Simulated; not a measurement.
**HfSi2N4 monolayer in a perpendicular field**

Wanted: the out-of-plane response of the HfSi2N4 monolayer. A positive field points along +c.

Main program and level: unnamed code; plane-wave DFT, PBE-D3(BJ), built-in PAW, in the first sound run; inputs show where later runs differ.

Report form: the programs' logs are mostly left out.

## 1. The structure

The cell holds 7 atoms: 4 N, 2 Si and 1 Hf. Its edges and angles: a = 2.920 Å, b = 2.920 Å, c = 45.964 Å, α = 90.0°, β = 90.0°, γ = 120.0°. Vacuum lies along c.

Coordinates:

```xyz
7
Lattice="2.9200 0.0000 0.0000 -1.4600 2.5288 0.0000 0.0000 0.0000 45.9642" Properties=species:S:1:pos:R:3
N     0.0000    0.0000   19.2500
Si    0.0000    1.6859   19.7194
N     0.0000    1.6859   21.4694
Hf    0.0000    0.0000   22.9821
N     0.0000    1.6859   24.4947
Si    0.0000    1.6859   26.2447
N     0.0000    0.0000   26.7142
```

## 2. Relaxing the slab

The starting cell is a guess, so the in-plane lattice and the atoms are relaxed first, with the slab cut off from its images along the normal.

Contents of input.yaml:

```yaml
crystal:
  lattice:
    - [2.92, 0.0, 0.0]
    - [-1.46, 2.5287941791, 0.0]
    - [0.0, 0.0, 45.9641524286]
  atoms:
    - { symbol: "N", position: [0.0, 0.0, 0.4188046332] }
    - { symbol: Si, position: [0.3333333333, 0.6666666667, 0.4290176418] }
    - { symbol: "N", position: [0.3333333333, 0.6666666667, 0.4670907903] }
    - { symbol: Hf, position: [0.0, 0.0, 0.5] }
    - { symbol: "N", position: [0.3333333333, 0.6666666667, 0.5329092097] }
    - { symbol: Si, position: [0.3333333333, 0.6666666667, 0.5709823582] }
    - { symbol: "N", position: [0.0, 0.0, 0.5811953668] }
  periodic: [true, true, false]
kpoints:
  mp_grid: { grid: [12, 12, 1] }
hamiltonian:
  xc: pbe
  dispersion: d3bj
scf:
  occupations: { method: fermi_dirac, width: 0.05 }
  convergence: { dr2_threshold: 1.0e-09 }
relax:
  f_tol: 0.004
  max_steps: 90
  cell: {}
output:
  write_potential: true
  write_density: true
  volumetric_format: npy
```

On the command line:

```sh
$ dft run input.yaml --threads 2 --pin off --max-ram 3072MiB --backend cpu --events-out ev --progress --plain --runs-dir out
```

Run time: 1.9 min. Hardware: 2 threads of Arm Neoverse V2, shared host; peak memory 0.65 GiB.

Relaxation path:

```tsv
step	energy less that of the first step (eV)	largest force component (eV/Å)	volume (Å³)
1	0.0000	3.9761	339.40
2	-1.3357	0.8767	346.80
3	-1.5406	0.8484	360.60
4	-1.5589	0.2543	362.47
5	-1.5608	0.0325	362.45
6	-1.5609	0.0008	362.47
7*	-1.5846	0.0010	362.47
8	-1.5844	0.0030	363.14
9*	-1.5848	0.0031	363.14
```

Relaxation steps marked * repeat the geometry before them on a plane-wave basis chosen anew for their cell, so energy and pressure can jump there.

The run keeps the 12 symmetry operations that it works with, so distortions that break them were not tested.

```tsv
cell as run	before	after	change
a (Å)	2.920	3.020	+3.4 %
b (Å)	2.920	3.020	+3.4 %
```

The atoms that moved most (Å, along periodic axes as changes of fractional coordinates times the final cell, across vacuum about the mean position):

```tsv
atom	dx	dy	dz	length
Si6	0.000	0.000	-0.272	0.272
Si2	0.000	0.000	0.272	0.272
N7	0.000	0.000	-0.262	0.262
N1	0.000	0.000	0.262	0.262
N5	0.000	0.000	-0.261	0.261
N3	0.000	0.000	0.261	0.261
```

The relaxed structure:

```xyz
7
Lattice="3.0204 0.0000 0.0000 -1.5102 2.6157 0.0000 0.0000 0.0000 45.9642" Properties=species:S:1:pos:R:3
N     0.0000    0.0000   19.5115
Si    0.0000    1.7438   19.9917
N     0.0000    1.7438   21.7302
Hf    0.0000    0.0000   22.9821
N     0.0000    1.7438   24.2339
Si    0.0000    1.7438   25.9725
N     0.0000    0.0000   26.4526
```

The lattice constant a goes from 2.920 to 3.020 Å.

## 3. Atoms held, field 0

A sawtooth potential applies the field, turning back in the middle of the vacuum. With the dipole correction the typed value is the field outside the slab. The induced dipole is small, so the SCF threshold is tight.

The cell differs from the one that the last finished run ended in (c 45.964 → 24.941 Å).

Contents of input.yaml:

```yaml
crystal:
  lattice:
    - [3.0203796831, 0.0, 0.0]
    - [-1.5101898415, 2.6157255346, 0.0]
    - [0.0, 0.0, 24.9411434976]
  atoms:
    - { symbol: "N", position: [0.0, 0.0, 0.3608495337] }
    - { symbol: Si, position: [0.3333333333, 0.6666666667, 0.3801027645] }
    - { symbol: "N", position: [0.3333333333, 0.6666666667, 0.4498086544] }
    - { symbol: Hf, position: [0.0, 0.0, 0.5] }
    - { symbol: "N", position: [0.3333333333, 0.6666666667, 0.5501913456] }
    - { symbol: Si, position: [0.3333333333, 0.6666666667, 0.6198972355] }
    - { symbol: "N", position: [0.0, 0.0, 0.6391504663] }
kpoints:
  mp_grid: { grid: [18, 18, 1] }
  band_path:
    path: [[0, 0, 0], [0.5, 0, 0], [0.33333333, 0.33333333, 0], [0, 0, 0]]
    npoints: 16
hamiltonian:
  xc: pbe
  dispersion: d3bj
scf:
  occupations: { method: fermi_dirac, width: 0.02585 }
  convergence: { dr2_threshold: 1.0e-10 }
efield:
  axis: 3
  dipole_correction: true
  ramp_position: 0.97
  ramp_width: 0.06
  amplitude: 0
output:
  dos: { projected: true, e_range: [-6, 5] }
  bader: true
  write_potential: true
  write_density: true
  volumetric_format: npy
  elf: true
```

Run time: 47 s. Hardware: 2 threads; peak memory 0.57 GiB.

This step gave:

```
gap on the k-mesh                  : 1.574 eV
dipole along the normal            : -2.28e-7 e·Å
gap along the path                 : 1.575 eV
smallest direct gap along the path : 2.214 eV
ionisation energy, upper face      : 6.315 eV
electron affinity, upper face      : 4.741 eV
gap, the smaller of path and mesh  : 1.574 eV
```

Running mean over a fixed 2.6 Å (it still follows the layers) of the planar mean; the ramp of the sawtooth is left out. The electron's electrostatic potential energy less the Fermi level by z:

```tsv
z (Å)	electron's electrostatic potential energy less the Fermi level (eV)
3.5	5.55
4.0	5.55
4.5	5.55
5.0	5.55
5.5	5.55
6.0	5.53
6.5	5.46
7.0	5.06
7.5	3.13
8.0	-1.24
8.5	-5.31
9.0	-7.44
9.5	-8.32
10.0	-9.16
10.5	-7.97
11.0	-7.10
11.5	-8.38
12.0	-10.3
12.5	-11.1
13.0	-10.2
13.5	-8.16
14.0	-7.06
14.5	-8.19
15.0	-9.13
15.5	-8.21
16.0	-7.29
16.5	-4.93
17.0	-0.673
17.5	3.49
18.0	5.16
18.5	5.47
19.0	5.54
19.5	5.55
20.0	5.55
20.5	5.55
21.0	5.55
21.5	5.55
```

The density of states has structure finer than the step of the table below, so its rows give means over 0.2 eV, whole bins alone (the curve runs from -6 to 2.79 eV). Peaks (eV: height): -5.64: 5.08, -4.87: 12.8, -2.47: 6.22, -1.89: 5.82, -1.67: 15.4, -1.45: 5.11, 0.84: 7.20.

Density of states against energy, zero at the Fermi level of the run, which the smearing sets inside the gap; means over each step:

```tsv
energy (eV)	density of states (states/eV a cell)
-5.8	2.24
-5.6	3.41
-5.4	3.68
-5.2	4.31
-5.0	5.84
-4.8	8.79
-4.6	3.44
-4.4	2.47
-4.2	2.82
-4.0	3.24
-3.8	2.39
-3.6	1.44
-3.4	1.44
-3.2	2.14
-3.0	2.64
-2.8	4.18
-2.6	4.54
-2.4	4.48
-2.2	3.83
-2.0	3.82
-1.8	5.26
-1.6	8.43
-1.4	2.32
-1.2	1.01
-1.0	0.886
-0.8	0.485
-0.6	0
-0.4	0
-0.2	0
0.0	0
0.2	0
0.4	0
0.6	0
0.8	2.26
1.0	3.81
1.2	1.65
1.4	1.10
1.6	0.434
1.8	0.613
2.0	0
2.2	0
2.4	0
2.6	0.00680
```

Projected DOS per atom over height of the atomic layer and energy from the Fermi level. Layers: N Si N Hf N Si N from below.

Ten even steps from '0' (0.00 states/eV) to '9' (2.59 states/eV), each cell a mean:
```
0000000
0000000
0001000
0002000
0009000
0000000
0000000
0000000
0000000
0000000
1020201
5061605
2031302
3042403
1031301
0011100
1011101
2011102
3121213
4242424
2121212
1011101
```
Columns: height of the atomic layer (Å) from 9 to 15.9 (not evenly spaced); rows upwards: energy from the Fermi level (eV) from -5.96 to 2.77.

Electronic bands along the path, in eV, zero at the Fermi level of the run, which the smearing sets inside the gap:

```tsv
point	band 24	band 25	band 26	band 27	band 28	band 29	band 30	band 31
Γ	-2.87	-1.75	-1.58	-1.58	1.79	3.40	3.76	4.73
halfway	-2.46	-2.37	-2.04	-1.66	1.07	3.67	3.93	5.42
M	-3.00	-1.87	-1.80	-1.38	0.84	2.68	2.88	6.61
halfway	-3.02	-2.39	-1.63	-1.16	1.11	4.17	4.21	5.57
K	-3.52	-3.38	-1.57	-0.76	1.52	4.68	4.88	5.91
halfway	-2.53	-1.95	-1.91	-1.66	0.98	4.46	4.91	5.24
Γ	-2.87	-1.75	-1.58	-1.58	1.79	3.40	3.76	4.73
```

Valence density in the ca plane at fractional y = 0.667, with atoms of Si and N within 0.2 Å of it. It is the smooth field of the valence electrons, not physical close to the nuclei.

Ten steps, logarithmic in the rise over the least value, from '0' (0.0 e/Å³) to '9' (3.6 e/Å³), each cell a mean:
```
00000000000235655333345776443334565421000000
00000000000235655323345776433234565421000000
00000000000134555444555665555444555421000000
00000000000134554567886556787654554320000000
00000000000124433579997556999864344310000000
00000000000124433579997557999864234310000000
00000000000124554567886556788654454320000000
00000000000134555445565665565444555421000000
```
Columns run along c (16.0 Å, from fractional 0.15 to 0.80 of the cell), rows up along a (3.0 Å). Atoms in or near the plane, at fractional coordinates: Si at (0.38, 0.33), N at (0.45, 0.33), N at (0.55, 0.33), Si at (0.62, 0.33).

ELF in the ca plane at fractional y = 0.667, with atoms of Si and N within 0.2 Å of it. It is the smooth field of the valence electrons, not physical close to the nuclei.

Ten even steps from '0' (0.00) to '9' (0.85), each cell a mean:
```
00000000000000000135777631121134312211477765
00000000000000000135777621111134311101477765
00000000000000000124688633576322246642478764
00000000000000000012565347899831499986346642
00000000000000000001222259945852684699322221
00000000000000000001222259935852683599322221
00000000000000000012464247989831599997335542
00000000000000000024688633677421257753478763
```
Columns run along c (16.0 Å, from fractional 0.05 to 0.69 of the cell), rows up along a (3.0 Å). Atoms in or near the plane, at fractional coordinates: Si at (0.38, 0.33), N at (0.45, 0.33), N at (0.55, 0.33), Si at (0.62, 0.33).

Electrostatic potential energy in the ca plane at fractional y = 0.667, with atoms of Si and N within 0.2 Å of it. With pseudopotentials it is smooth inside the atoms' cores, unlike the true potential.

Ten even steps from '0' (-58 eV) to '9' (7 eV), each cell a mean:
```
99999999999999999999988899998765689999988999
99999999999999999999988899998765689999988999
99999999999999999999987789998877789998877899
99999999999999999999863358866888875687434789
99999999999999999999730026401588840155100489
99999999999999999999730026400588830155100489
99999999999999999999852257745788874587423689
99999999999999999999987788998877788998777899
```
Columns run along c (16.0 Å, from fractional 0.05 to 0.69 of the cell; values clipped at the 3rd and 97th percentile), rows up along a (3.0 Å). Atoms in or near the plane, at fractional coordinates: Si at (0.38, 0.33), N at (0.45, 0.33), N at (0.55, 0.33), Si at (0.62, 0.33).

The gap is 1.57 eV, with the valence edge 6.32 eV and the conduction edge 4.74 eV under the upper vacuum level. Spin-orbit coupling, left out in this run, matters for the bands of elements this heavy.

## 4. Atoms held, field 0.03 V/Å

Edit input.yaml of step 3 so:

```diff
@@ -29,6 +29,4 @@
   ramp_width: 0.06
-  amplitude: 0
+  amplitude: 0.03
 output:
-  dos: { projected: true, e_range: [-6, 5] }
-  bader: true
   write_potential: true
@@ -36,2 +34 @@
   volumetric_format: npy
-  elf: true
```

Run time: 28 s. Hardware: 2 threads; peak memory 0.56 GiB; 56 s of CPU time.

The dipole is 0.0104 e·Å, and the gap 1.574 eV.

## 5. Single point, field -0.03 V/Å

Edit input.yaml of step 4 so:

```diff
@@ -29,3 +29,3 @@
   ramp_width: 0.06
-  amplitude: 0.03
+  amplitude: -0.03
 output:
```

It took 30 s on 2 threads; peak memory 0.56 GiB.

The dipole is -0.0104 e·Å, and the gap 1.574 eV.

## 6. Single point, field 0.15 V/Å

Edit input.yaml of step 5 so:

```diff
@@ -29,3 +29,3 @@
   ramp_width: 0.06
-  amplitude: -0.03
+  amplitude: 0.15
 output:
```

It took 29 s on 2 threads; peak memory 0.56 GiB.

The dipole is 0.0522 e·Å, and the gap 1.572 eV.

## 7. Single point, field 0.25 V/Å

Edit input.yaml of step 6 so:

```diff
@@ -29,3 +29,3 @@
   ramp_width: 0.06
-  amplitude: 0.15
+  amplitude: 0.25
 output:
```

Elapsed: 29 s, on 2 threads; peak memory 0.56 GiB.

The dipole is 0.0870 e·Å, and the gap 1.567 eV.

## 8. Single point, field -0.25 V/Å

Edit input.yaml of step 7 so:

```diff
@@ -29,4 +29,6 @@
   ramp_width: 0.06
-  amplitude: 0.25
+  amplitude: -0.25
 output:
+  dos: { projected: true, e_range: [-6, 5] }
+  bader: true
   write_potential: true
@@ -34 +36,2 @@
   volumetric_format: npy
+  elf: true
```

The job ended after 53 s (2 threads; peak memory 0.56 GiB).

The dipole is -0.0870 e·Å, and the gap 1.567 eV.

## 9. Response, atoms held

This step: plane-wave DFT, PBE-D3(BJ), built-in PAW; response to a field along the normal, atoms held.

The dipoles give the slope, and the difference of two potentials shows where the field is screened.

Numbers from this step:

* equivalent conductor thickness p/(ε₀AE): 7.973 Å
* distance between the outer atoms: 6.941 Å

Table of dipole of the cell by applied field:

```tsv
applied field (V/Å)	dipole of the cell (e·Å)
-0.250	-0.0870
-0.030	-0.0104
0.000	-2.3e-7
0.030	0.0104
0.150	0.0522
0.250	0.0870
```

Local field over the applied field, running mean. From the potentials at -0.03 and 0.03 V/Å; running mean over 2.5 Å. Local field over applied field against z:

z (Å), local field over applied field and a bar:
```
      4.5      0.999 ##############################
      5.0      0.998 ##############################
      5.5      0.993 ##############################
      6.0      0.980 #############################
      6.5      0.943 ############################
      7.0      0.856 #########################
      7.5      0.711 #####################
      8.0      0.546 ###############
      8.5      0.386 ##########
      9.0      0.267 #######
      9.5      0.189 ####
     10.0      0.155 ###
     10.5      0.130 ##
     11.0      0.118 ##
     11.5      0.098 #
     12.0      0.075 
     12.5      0.062 
     13.0      0.078 #
     13.5      0.100 #
     14.0      0.119 ##
     14.5      0.132 ##
     15.0      0.158 ###
     15.5      0.195 ####
     16.0      0.279 #######
     16.5      0.403 ###########
     17.0      0.566 ################
     17.5      0.730 #####################
     18.0      0.870 ##########################
     18.5      0.949 ############################
     19.0      0.982 #############################
     19.5      0.994 ##############################
     20.0      0.998 ##############################
     20.5      1.000 ##############################
```

The induced electron density oscillates, so the rows of the table below give means over windows of 0.5 Å about each position, cut where the curve ends. Its maxima inside the range that stand out by 2 % of the span (Å: e/Å³ per V/Å): 8.18: 0.00383, 9.15: 0.00110, 10.53: 0.00119, 11.22: 0.00128, 13.02: 0.00128, 13.99: -4.2e-4, 15.24: 0.00162, 16.07: -2.9e-4. Its minima: 8.87: 2.9e-4, 9.70: -0.00162, 10.95: 4.2e-4, 11.92: -0.00128, 13.72: -0.00128, 14.41: -0.00119, 15.80: -0.00110, 16.77: -0.00383.

Electrons, planar mean, per unit field. The induced electron density by z; means over each step:

```tsv
z (Å)	induced electron density (e/Å³ per V/Å)
4.5	2.2e-6
5.0	8.0e-6
5.5	2.8e-5
6.0	9.2e-5
6.5	2.8e-4
7.0	8.0e-4
7.5	0.00194
8.0	0.00345
8.5	0.00247
9.0	6.9e-4
9.5	-7.0e-4
10.0	-4.6e-4
10.5	0.00102
11.0	7.5e-4
11.5	4.0e-4
12.0	-9.7e-4
12.5	5.4e-5
13.0	1.0e-3
13.5	-6.1e-4
14.0	-7.1e-4
14.5	-9.8e-4
15.0	6.8e-4
15.5	4.3e-4
16.0	-7.1e-4
16.5	-0.00278
17.0	-0.00332
17.5	-0.00178
18.0	-7.0e-4
18.5	-2.5e-4
19.0	-8.1e-5
19.5	-2.4e-5
20.0	-7.0e-6
20.5	-1.9e-6
```

The smaller of the gaps on the path and on the k-mesh, counted as 0 under 0.03 eV. Gap against applied field:

```tsv
applied field (V/Å)	gap (eV)
-0.250	1.57
-0.030	1.57
0.000	1.57
0.030	1.57
0.150	1.57
0.250	1.57
```

By hand: between -0.03 and 0.03 V/Å the dipole changes by 0.02089 e·Å, a slope of 0.3481 e·Å²/V. A perfect conductor of thickness t has p = ε₀AEt, so t = 180.95 × 0.3481 / 7.900 = 7.97 Å (e/ε₀ = 180.95 V·Å, A in Å²).

The induced dipole is that of a conductor 7.97 Å thick.

## 10. With spin-orbit coupling, k-mesh 12×12×1

This step: plane-wave DFT, PBE, fully relativistic PAW with spin-orbit coupling.

Heavy atoms split their bands by spin-orbit coupling, so this run uses fully relativistic files and two-component states.

Edit input.yaml of step 8 so:

```diff
@@ -14,3 +14,3 @@
 kpoints:
-  mp_grid: { grid: [18, 18, 1] }
+  mp_grid: { grid: [12, 12, 1] }
   band_path:
@@ -20,6 +20,9 @@
   xc: pbe
-  dispersion: d3bj
+  pseudopotentials: { kind: paw_fr }
+magnetization:
+  noncollinear: true
+  spin_orbit: true
 scf:
   occupations: { method: fermi_dirac, width: 0.02585 }
-  convergence: { dr2_threshold: 1.0e-10 }
+  convergence: { dr2_threshold: 1.0e-09 }
 efield:
@@ -29,6 +32,4 @@
   ramp_width: 0.06
-  amplitude: -0.25
+  amplitude: 0
 output:
-  dos: { projected: true, e_range: [-6, 5] }
-  bader: true
   write_potential: true
@@ -36,2 +37 @@
   volumetric_format: npy
-  elf: true
```

The job ended after 2 min (2 threads; peak memory 1.2 GiB; 4 min of CPU time).

Numbers from this step:

| Quantity | Value |
| --- | --- |
| gap on the k-mesh | 1.584 eV |
| dipole along the normal | 2.34e-7 e·Å |
| gap along the path | 1.579 eV |
| smallest direct gap along the path | 2.151 eV |
| ionisation energy, upper face | 6.311 eV |
| electron affinity, upper face | 4.732 eV |
| gap, the smaller of path and mesh | 1.579 eV |

(Continued in part 2 of 2.)

[Logs are printed without paths, hosts, clocks, repeated set-up lines and the standing remarks that a program may print on its own settings, such as how far it seeks lower states.]

[Hosts, paths, dates, database ids (printed as entryN), source tags and the programs' standing remarks are cut or masked in the printed files.]

[Maps of the electrostatic potential energy from the program leave out the sawtooth potential of an applied field or a dipole correction, so their vacuum need not be flat; planar profiles and work functions include it.]
